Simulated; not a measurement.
## Elastic response of random alloy of the zinc-blende GaP-InP line, x = 0.125 (64 atoms)

How stiff is random alloy of the zinc-blende GaP-InP line, x = 0.125 (64 atoms), and how do its levels respond to strain?

Program: an electronic-structure code. Level of theory: Kohn-Sham DFT, PBEsol, PAW (set soft_2), plane waves. Results are calculated unless marked as measured.

**1. Set-up**

The cell holds 64 atoms: 28 Ga, 32 P and 4 In. Cell: a = 11.133 Å, b = 11.133 Å, c = 11.133 Å, α = 90.0°, β = 90.0°, γ = 90.0°. It derives from GaP (zinc-blende GaP-InP) and InP, repeated 2×2×2. Zinc-blende GaP-InP: 64 atoms, 4 of 32 Ga sites given to In at random, cell and internal coordinates interpolated linearly between the end members (Vegard's rule); not relaxed, displaced by a Gaussian of 0.02 Å. Lattice constants are starting values near those of PBE.

Limits known from the start: Only the Γ point is sampled.

**2. Single point at the start**

A single point comes first, to see the forces before anything moves.

Input file input.yaml:

```yaml
crystal:
  lattice:
    - [11.1325, 0.0, 0.0]
    - [0.0, 11.1325, 0.0]
    - [0.0, 0.0, 11.1325]
  atoms:
    - { symbol: Ga, position: [0.00292, 0.9989, 0.99905] }
    - { symbol: P, position: [0.12307, 0.12655, 0.12087] }
    - { symbol: Ga, position: [0.00313, 0.24863, 0.25057] }
    - { symbol: P, position: [0.12455, 0.37763, 0.3713] }
    - { symbol: Ga, position: [0.24942, 0.99931, 0.25204] }
    - { symbol: P, position: [0.37302, 0.12469, 0.37342] }
    - { symbol: Ga, position: [0.25008, 0.25105, 0.99802] }
    - { symbol: P, position: [0.37706, 0.37662, 0.1259] }
    - { symbol: Ga, position: [0.00162, 0.99877, 0.49978] }
    - { symbol: P, position: [0.12332, 0.12452, 0.62595] }
    - { symbol: Ga, position: [0.99876, 0.24929, 0.74877] }
    - { symbol: P, position: [0.12348, 0.37379, 0.87498] }
    - { symbol: Ga, position: [0.24799, 0.00042, 0.75298] }
    - { symbol: P, position: [0.37633, 0.12466, 0.87341] }
    - { symbol: Ga, position: [0.24866, 0.25304, 0.50009] }
    - { symbol: P, position: [0.37386, 0.37534, 0.62877] }
    - { symbol: Ga, position: [0.00022, 0.50111, 0.00054] }
    - { symbol: P, position: [0.12437, 0.62295, 0.12437] }
    - { symbol: Ga, position: [0.99962, 0.75105, 0.25151] }
    - { symbol: P, position: [0.12667, 0.87551, 0.37659] }
    - { symbol: In, position: [0.24864, 0.50225, 0.25092] }
    - { symbol: P, position: [0.37446, 0.62588, 0.37486] }
    - { symbol: Ga, position: [0.25203, 0.75273, 0.00393] }
    - { symbol: P, position: [0.37249, 0.87241, 0.12409] }
    - { symbol: Ga, position: [0.00029, 0.50157, 0.50057] }
    - { symbol: P, position: [0.12137, 0.62445, 0.62649] }
    - { symbol: Ga, position: [0.00041, 0.75137, 0.7496] }
    - { symbol: P, position: [0.12464, 0.87534, 0.87574] }
    - { symbol: In, position: [0.25036, 0.50021, 0.7488] }
    - { symbol: P, position: [0.37568, 0.62522, 0.87703] }
    - { symbol: Ga, position: [0.25215, 0.75033, 0.49933] }
    - { symbol: P, position: [0.37385, 0.87576, 0.62514] }
    - { symbol: Ga, position: [0.49938, 8.0e-05, 0.99889] }
    - { symbol: P, position: [0.62625, 0.1242, 0.1272] }
    - { symbol: Ga, position: [0.50072, 0.25107, 0.24803] }
    - { symbol: P, position: [0.6253, 0.37633, 0.37329] }
    - { symbol: Ga, position: [0.74952, 6.0e-05, 0.24753] }
    - { symbol: P, position: [0.87557, 0.12652, 0.37346] }
    - { symbol: Ga, position: [0.75063, 0.24764, 0.99993] }
    - { symbol: P, position: [0.8721, 0.37701, 0.12573] }
    - { symbol: Ga, position: [0.49996, 0.99861, 0.50229] }
    - { symbol: P, position: [0.62853, 0.12166, 0.62722] }
    - { symbol: In, position: [0.50292, 0.25061, 0.74785] }
    - { symbol: P, position: [0.62655, 0.37467, 0.87392] }
    - { symbol: Ga, position: [0.74779, 0.00099, 0.75142] }
    - { symbol: P, position: [0.87388, 0.12594, 0.87294] }
    - { symbol: In, position: [0.75144, 0.25008, 0.49966] }
    - { symbol: P, position: [0.87482, 0.37656, 0.62635] }
    - { symbol: Ga, position: [0.50095, 0.50025, 0.00014] }
    - { symbol: P, position: [0.62611, 0.62542, 0.12623] }
    - { symbol: Ga, position: [0.49944, 0.74563, 0.25187] }
    - { symbol: P, position: [0.62893, 0.87579, 0.37482] }
    - { symbol: Ga, position: [0.74975, 0.49979, 0.25003] }
    - { symbol: P, position: [0.87298, 0.62407, 0.37321] }
    - { symbol: Ga, position: [0.75045, 0.74947, 0.00089] }
    - { symbol: P, position: [0.87469, 0.87677, 0.12538] }
    - { symbol: Ga, position: [0.50394, 0.49659, 0.49884] }
    - { symbol: P, position: [0.62662, 0.62954, 0.62455] }
    - { symbol: Ga, position: [0.50008, 0.74959, 0.75239] }
    - { symbol: P, position: [0.62448, 0.87622, 0.87443] }
    - { symbol: Ga, position: [0.74771, 0.50056, 0.7509] }
    - { symbol: P, position: [0.87732, 0.6248, 0.87389] }
    - { symbol: Ga, position: [0.75101, 0.75043, 0.5005] }
    - { symbol: P, position: [0.87487, 0.87708, 0.62566] }
kpoints:
  mp_grid: { grid: [1, 1, 1] }
hamiltonian:
  xc: pbesol
scf:
  occupations: { method: fixed }
output:
  forces: true
```

Launch:

```bash
> dft run input.yaml --threads 4 --pin off --max-ram 8192MiB --backend cpu --events-out ev --progress --plain --runs-dir out
```

Numbers of over 12 decimals in the logs are rounded to 6 here.

Log:

```text
[...]
Pseudopotentials: kind: paw
Pseudopotential: Ga, paw, valence charge 13, recommended cutoff 420 eV (normal), Ga.paw
Pseudopotential: P, paw, valence charge 5, recommended cutoff 420 eV (normal), P.paw
Pseudopotential: In, paw, valence charge 13, recommended cutoff 420 eV (normal), In.paw
[... 3 lines on functional and potentials left out ...]
Crystal: 64 atoms, lattice volume = 1379.679 Å³
Basis set: ecut = 420 eV, 27081 PW (Γ), exchange–correlation on 150×150×150 points (8 copies of the dense FFT grid, shifted against one another)
Bands: 352, of which v1, the nominal top of the filled ones, is band 288 counted from 1 (287 counted from 0)
Symmetry: 1 space group operations
Space group: P1 (ITA 1), of the structure as read, at distance tolerance 1.1e-4 Å
k-points: 1
[... 10 lines on functional and potentials left out ...]
Initial density: superposition of atomic densities (neutral atoms: chi_scale 0, normalization atom), corrected by the library's trained network
Initial wavefunctions: pseudopotential atomic-orbital guess
[...]
SCF iter   1: F=—  HF=-150609.224134 eV  |F-HF|=—  |Δ(HF+E_count)|=         —  Δρ=2.44e-3  dr2=1.14e-1  ethr=1.77e-3  ⟨swp⟩=5.0  Hψ=1086  notcnv=0  defer=61
preconditioner: auto → Resta (q_TF=auto, 2.359 Å⁻¹)  ε∞=4.1  [insulator: Δε(μ)=1.179 eV  Ē_g=13.717 eV  n_scr=304 (ndim 8)  ℏωp=24.0 eV  f_vac=0.018  ε∞_Penn≈4.1]
[...]
SCF iter   7: F=—  HF=-150609.115920 eV  |F-HF|=—  |Δ(HF+E_count)|=   5.19e-6  Δρ=4.68e-6  dr2=5.23e-7  ethr=5.73e-10  ⟨swp⟩=3.0  Hψ=596  notcnv=0  defer=62
SCF iter   8: F=-150609.115921 eV  HF=-150609.115921 eV  |F-HF|=1.52e-8  |Δ(HF+E_count)|=   3.05e-7  Δρ=1.54e-6  dr2=3.41e-8  ethr=1.74e-11  ⟨swp⟩=5.0  Hψ=1244  notcnv=0
SCF 1 converged in 8 iterations: F = -150609.115921 eV  dr2 = 3.41e-8
[...]
SCF converged after 8 iterations
Free energy (F): -150609.115921 eV
Harris-Foulkes:  -150609.115921 eV  (|F-HF|=1.52e-8)
Internal energy: -150609.115921 eV  (E = F + TS)
E sigma→0 (E₀):  -150609.115921 eV
Fermi energy:    6.660019 eV
--- Per-component energies (eV) ---
[...]
Σ components = -150609.115921   (vs F -150609.115921, Δ=0.00e0)
--- Forces (eV/Å), atoms counted from 1 ---
  atom   1  Ga    -0.46881849     0.16999430    -0.03883768
  atom   2  P      0.41058046    -0.16370522     0.38861132
  atom   3  Ga    -0.40530264     0.16390914    -0.25120548
  atom   4  P     -1.00592917    -1.19178478     1.49470145
[...]
atom  64  P      0.01538013    -0.11619388     0.01092992
  max |Σ_I F_I| component: 2.47e-6 eV/Å
```

Wall time 11 s (4 threads of Arm Neoverse V2, shared host); peak memory 1.6 GiB.

The r.m.s. force at the start is 0.49 eV/Å.

**3. Cell and atoms relaxed**

The cell is relaxed with the atoms, since the starting lattice needn't suit this functional.

Input file input.yaml:

```yaml
crystal:
  lattice:
    - [11.1325, 0.0, 0.0]
    - [0.0, 11.1325, 0.0]
    - [0.0, 0.0, 11.1325]
  atoms:
    [... the 64 atom lines of step 2 ...]
kpoints:
  mp_grid: { grid: [1, 1, 1] }
hamiltonian:
  xc: pbesol
scf:
  occupations: { method: fixed }
output:
  forces: true
relax:
  f_tol: 0.05
  max_steps: 150
  cell: {}
```

Log:

```text
[...]
Crystal: 64 atoms, lattice volume = 1379.679 Å³
Basis set: ecut = 420 eV, 27081 PW (Γ), exchange–correlation on 150×150×150 points (8 copies of the dense FFT grid, shifted against one another)
Bands: 352, of which v1, the nominal top of the filled ones, is band 288 counted from 1 (287 counted from 0)
Symmetry: 1 space group operations
[...]
k-points: 1
[...]
SCF iter   1: F=—  HF=-150609.224134 eV  |F-HF|=—  |Δ(HF+E_count)|=         —  Δρ=2.44e-3  dr2=1.14e-1  ethr=1.77e-3  ⟨swp⟩=5.0  Hψ=1086  notcnv=0  defer=61
[...]
SCF iter   7: F=—  HF=-150609.115920 eV  |F-HF|=—  |Δ(HF+E_count)|=   5.19e-6  Δρ=4.68e-6  dr2=5.23e-7  ethr=5.74e-10  ⟨swp⟩=3.0  Hψ=596  notcnv=0  defer=62
SCF iter   8: F=-150609.115921 eV  HF=-150609.115921 eV  |F-HF|=1.53e-8  |Δ(HF+E_count)|=   3.05e-7  Δρ=1.54e-6  dr2=3.40e-8  ethr=1.74e-11  ⟨swp⟩=5.0  Hψ=1244  notcnv=0
SCF 1 converged in 8 iterations: F = -150609.115921 eV  dr2 = 3.40e-8
[...]
relax step   1: F+E_penalty+E_count = -150609.11592055 eV  Δ(F+E_penalty+E_count) = +0.000e0 eV  max|allowed force component| = 2.467e0 eV/Å  Δτ_max = 0.0000 Å  P = -2.087 GPa  Ω = 1379.679 Å³  (8 SCF iters, dr2 threshold 1.00e-7 eV, accepted)
[...]
relax step   2: F+E_penalty+E_count = -150611.31384404 eV  Δ(F+E_penalty+E_count) = -2.198e0 eV  max|allowed force component| = 2.192e-1 eV/Å  Δτ_max = 0.1948 Å  P = -0.808 GPa  Ω = 1345.796 Å³  energy of the carried Pulay correction = +7.358e-3 eV  (7 SCF iters, dr2 threshold 6.40e-6 eV, accepted)
[...]
relax step   3: F+E_penalty+E_count = -150611.41129162 eV  Δ(F+E_penalty+E_count) = -9.745e-2 eV  max|allowed force component| = 4.954e-2 eV/Å  Δτ_max = 0.0376 Å  P = +0.002 GPa  Ω = 1332.473 Å³  energy of the carried Pulay correction = +1.030e-2 eV  (6 SCF iters, dr2 threshold 3.00e-6 eV, accepted)
[...]
relax step   4: F+E_penalty+E_count = -150611.41393647 eV  Δ(F+E_penalty+E_count) = -2.645e-3 eV  max|allowed force component| = 4.836e-3 eV/Å  Δτ_max = 0.0064 Å  P = +0.002 GPa  Ω = 1332.391 Å³  energy of the carried Pulay correction = +1.032e-2 eV  (7 SCF iters, dr2 threshold 1.30e-8 eV, accepted)
[...]
relax step   5: F+E_penalty+E_count = -150611.40158037 eV  Δ(F+E_penalty+E_count) = +1.236e-2 eV  max|allowed force component| = 4.856e-3 eV/Å  Δτ_max = 0.0000 Å  P = +0.002 GPa  Ω = 1332.391 Å³  stress off target by 5.24e-3 GPa  SCF on the basis re-selected at this cell (its energy is not comparable with the rows above)  (6 SCF iters)
basis re-selected at this cell: Δ(F+E_penalty+E_count) = +1.236e-2 eV, ΔP = +0.000 GPa vs the last step (what re-selecting the basis moved, of the pressure what is left beyond the Pulay correction that the steps carried, after the strain that the cell walked since its last selection, [...]
SCF converged after 6 iterations
Free energy (F): -150611.401580 eV
[...]
Internal energy: -150611.401580 eV  (E = F + TS)
E sigma→0 (E₀):  -150611.401580 eV
Fermi energy:    7.066194 eV
[...]
Σ components = -150611.401580   (vs F -150611.401580, Δ=0.00e0)
--- Forces (eV/Å), atoms counted from 1 ---
  atom   1  Ga     0.00150586     0.00083770    -0.00020670
  atom   2  P     -0.00107070    -0.00204514     0.00221170
  atom   3  Ga     0.00110994     0.00072078     0.00028404
  atom   4  P     -0.00292821    -0.00028503    -0.00110412
[...]
atom  64  P      0.00081430     0.00003919    -0.00297665
  max |Σ_I F_I| component: 3.33e-7 eV/Å
--- Stress (GPa, compression-positive) ---
        0.003224       0.002607      -0.001509
        0.002607       0.001812       0.002314
       -0.001509       0.002314       0.001416
  P = ⅓ Tr σ = 0.0022 GPa (0.022 kbar)
--- Relaxed structure (4 steps of the walk, 4 accepted, 1 SCFs on fresh bases) ---
  F+E_penalty+E_count = -150611.40158037 eV   max|allowed force component| = 4.856e-3 eV/Å   (the final SCF, on the basis selected at the relaxed cell)
  cell:  # Å, volume = 1332.3910 Å³
    - [10.998446, 0.00158984, 0.00105745]
    - [0.00158984, 11.007652, -0.000139682]
    - [0.00105745, -0.000139682, 11.005396]
  atoms:
    - { symbol: Ga, position: [-0.000225953, 0.999998, 0.999846] }
    - { symbol: P, position: [0.124620, 0.123285, 0.126213] }
    - { symbol: Ga, position: [-0.000287512, 0.247542, 0.248478] }
    - { symbol: P, position: [0.116332, 0.368051, 0.381211] }
[...]
- { symbol: P, position: [0.875238, 0.875225, 0.624509] }
```

Run time: 48 s. Hardware: 4 threads; peak memory 1.6 GiB; 3.1 min of CPU time.

The relaxation converged after 4 steps, with a largest force component of 0.0049 eV/Å.

(Continued in part 2 of 3.)

[Logs are printed without paths, hosts, clocks, repeated set-up lines and the standing remarks that a program may print on its own settings, such as how far it seeks lower states.]

[Hosts, paths, dates, database ids (printed as entryN), source tags and the programs' standing remarks are cut or masked in the printed files.]
